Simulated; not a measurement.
# (KF)2(AgCl)2 [001] superlattice, started as rocksalt type, mode at Γ of 40.7i cm⁻¹, pattern of space group no. 99: energy from the parent against largest atomic shift, fitted and tested on a withheld row

System: (KF)2(AgCl)2 [001] superlattice, started as rocksalt type, mode at Γ of 40.7i cm⁻¹, pattern of space group no. 99, 2 Ag, 2 Cl, 2 F and 2 K in the cell. Cell as run: a = 3.834, b = 3.834, c = 11.710 Å, angles 90.0, 90.0, 90.0°, 8 atoms. From the study “(KF)2(AgCl)2 [001] superlattice, started as rocksalt type: following an unstable mode”.

Method: DFT PBE, scalar-relativistic, plane waves, PAW. Settings shared by all rows: cutoff 420 eV. How so shallow a well moves with the k mesh was not tested. Each path keeps the symmetry of its pattern, so a lower phase may lie along a pattern not tried. The starting cell was built on a prototype and not taken from a measurement, so the phase need not exist.

The table, with one value held back:

| largest atomic shift (Å) | energy from the parent (meV/atom) |
| --- | --- |
| 0 | 0.00 |
| 0.04 | -0.06 |
| 0.08 | -0.24 |
| 0.14 | -0.62 |
| 0.22 | -0.79 |
| 0.32 | 1.49 |
| 0.45 | ? |

**Question.** Choose a law, fit it, and give the withheld energy from the parent (largest atomic shift = 0.45 Å).

**Law.** Measured from the parent, where it is zero, the energy is expanded in even powers of the amplitude, as for a mode whose two signs are alike. In symbols, E = c2 u² + c4 u⁴ + c6 u⁶, with energy from the parent in meV/atom.

**Fit.** Least squares on 5 rows gives c2 = -41.2636, c4 = 488.156 and c6 = 555.765.

| largest atomic shift (Å) | computed | fit | computed − fit |
| --- | --- | --- | --- |
| 0.04 | -0.06 | -0.065 | 0.005 |
| 0.08 | -0.24 | -0.244 | 0.004 |
| 0.14 | -0.62 | -0.617 | -0.003 |
| 0.22 | -0.79 | -0.791 | 0.001 |
| 0.32 | 1.49 | 1.490 | 0.000 |

The quadratic term is negative, so the parent is unstable along this mode; the fit's minimum lies at u = 0.199 Å, 0.834 meV/atom down.

**Prediction.** At largest atomic shift = 0.45 Å the law predicts 16.277 meV/atom. The computed value is 16.56 meV/atom, 0.283 above the prediction (1.7 % of it). The row lies beyond the fitted rows, so this is an extrapolation. The miss is 92 times the rms residual of the fit, 0.003.

So the prediction fails: the law follows the fitted rows but not this one.

Measured cost of this study's runs, whether or not they are used above (PBE, KAgClF, 8 atoms, cutoff 420 eV), all on 8 threads of Intel Xeon Platinum 8275CL at 3.00GHz (Skylake/Cascade Lake), shared host:

| run | k-mesh | runs | wall time |
| --- | --- | --- | --- |
| SCF | 6×6×2 | 2 | 1.5 s each |
| cell relaxation | 6×6×2 | 2 | 9.4 to 9.6 s each |
| cell relaxation | 8×8×2 | 2 | 8.9 to 36 s each |
| DFPT phonons and Raman tensors | 8×8×2 | 1 | 3.7 min |
| SCF | 8×8×2 | 7 | 2 to 3.5 s each |

[Hosts, paths, dates, database ids (printed as entryN), source tags and the programs' standing remarks are cut or masked in the printed files.]
